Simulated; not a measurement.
# Simulated STM of H-type CrSe2, 2 layers, 3R stacking

Aim: Tersoff-Hamann images and vacuum spectra of H-type CrSe2, 2 layers, 3R stacking.

Program: an electronic-structure code. Level of theory: plane-wave DFT, PBE-D4, built-in PAW, in the first sound run; inputs show where later runs differ. Results are calculated unless marked as measured.

## Step 1: The starting structure

The cell holds 6 atoms: 4 Se and 2 Cr. Cell: a = 3.210 Å, b = 3.210 Å, c = 50.237 Å, α = 90.0°, β = 90.0°, γ = 120.0°. Vacuum lies along c.

## Step 2: Relaxing the slab

The starting cell is a guess, so the in-plane lattice and the atoms are relaxed first, with the slab cut off from its images along the normal.

input.yaml reads:

```yaml
crystal:
  lattice:
    - [3.21, 0.0, 0.0]
    - [-1.605, 2.7799415461, 0.0]
    - [0.0, 0.0, 50.2374502693]
  atoms:
    - { symbol: Se, position: [0.3333333333, 0.6666666667, 0.4040810171] }
    - { symbol: Cr, position: [0.0, 0.0, 0.4366137702] }
    - { symbol: Se, position: [0.3333333333, 0.6666666667, 0.4691465233] }
    - { symbol: Se, position: [0.6666666667, 0.3333333333, 0.5308534767] }
    - { symbol: Cr, position: [0.3333333333, 0.6666666667, 0.5633862298] }
    - { symbol: Se, position: [0.6666666667, 0.3333333333, 0.5959189829] }
  periodic: [true, true, false]
kpoints:
  mp_grid: { grid: [10, 10, 1] }
hamiltonian:
  xc: pbe
  dispersion: d4
scf:
  occupations: { method: fermi_dirac, width: 0.05 }
  convergence: { dr2_threshold: 1.0e-09 }
relax:
  f_tol: 0.015
  max_steps: 90
  cell: {}
output:
  write_potential: true
  write_density: true
  volumetric_format: npy
```

Run with:

```bash
> dft run input.yaml --threads 2 --pin off --max-ram 3072MiB --backend cpu --events-out ev --progress --plain --runs-dir out
```

The runs that follow: images and spectra; varying the input. Settings of the main run: cutoff 420 eV, 24×24×1 k-mesh, Fermi-Dirac occupations, smearing width 0.05 eV, surface H-type CrSe2, 2 layers, 3R stacking, biases (-0.8, -2, -3, 0.8, 2, 3) V, heights (3, 5) Å.

Q: Predict the filled states, sample bias -0.8 V, setpoint the mean density at 3 Å; and empty states, sample bias +2 V, setpoint the mean density at 5 Å.

The bright spots lie over a site between the upper atoms or, by bias and height, over Se in the filled states and over a site between the upper atoms or, by bias and height, over Se in the empty states, with corrugations from 0.0078 to 0.96 Å. Between 3 and 5 Å the density falls as exp(−2κz) with κ from 1.07 to 1.41 Å⁻¹, so the current drops by a factor of 8.5 to 17 per ångström. Biases count from the Fermi level of the run, which lies in the gap, so windows that don't reach a band edge give no image.

```
filled states, sample bias -0.8 V, setpoint the mean density at 3 Å : corrugation 0.96 Å, highest 1.8 Å off the nearest upper atom (Se)
filled states, sample bias -0.8 V, setpoint the mean density at 5 Å : corrugation 0.22 Å, highest 1.8 Å off the nearest upper atom (Se)
filled states, sample bias -2 V, setpoint the mean density at 3 Å   : corrugation 0.31 Å, highest over Se
filled states, sample bias -2 V, setpoint the mean density at 5 Å   : corrugation 0.045 Å, highest over Se
filled states, sample bias -3 V, setpoint the mean density at 3 Å   : corrugation 0.37 Å, highest over Se
filled states, sample bias -3 V, setpoint the mean density at 5 Å   : corrugation 0.060 Å, highest over Se
empty states, sample bias +0.8 V, setpoint the mean density at 3 Å  : corrugation 0.049 Å, highest 1.8 Å off the nearest upper atom (Se)
empty states, sample bias +0.8 V, setpoint the mean density at 5 Å  : corrugation 0.018 Å, highest 1.8 Å off the nearest upper atom (Se)
empty states, sample bias +2 V, setpoint the mean density at 3 Å    : corrugation 0.063 Å, highest 1.8 Å off the nearest upper atom (Se)
empty states, sample bias +2 V, setpoint the mean density at 5 Å    : corrugation 0.0078 Å, too flat to name a site
empty states, sample bias +3 V, setpoint the mean density at 3 Å    : corrugation 0.19 Å, highest over Se
empty states, sample bias +3 V, setpoint the mean density at 5 Å    : corrugation 0.054 Å, highest over Se
```

The Tersoff-Hamann model takes an s-wave tip and leaves out forces between tip and sample. The main runs have no spin polarisation; a magnetic state could lie lower and would change these results. Spin-orbit coupling is left out.

Wall times in the study that this comes from, which may hold more runs than are used here (PBE-D4, CrSe2, 6 atoms, cutoff 420 eV), all on 2 threads of AMD EPYC 9R45 (Zen 5), shared host:

| run | k-mesh | wall time |
| --- | --- | --- |
| cell relaxation | 10×10×1 | 51 s |
| SCF and DOS | 24×24×1 | 28 s |
| SCF (altered settings) | 6×6×1 | 2 s |
| SCF (altered settings) | 24×24×1 | 52 s |

[Logs are printed without paths, hosts, clocks, repeated set-up lines and the standing remarks that a program may print on its own settings, such as how far it seeks lower states.]

[Hosts, paths, dates, database ids (printed as entryN), source tags and the programs' standing remarks are cut or masked in the printed files.]
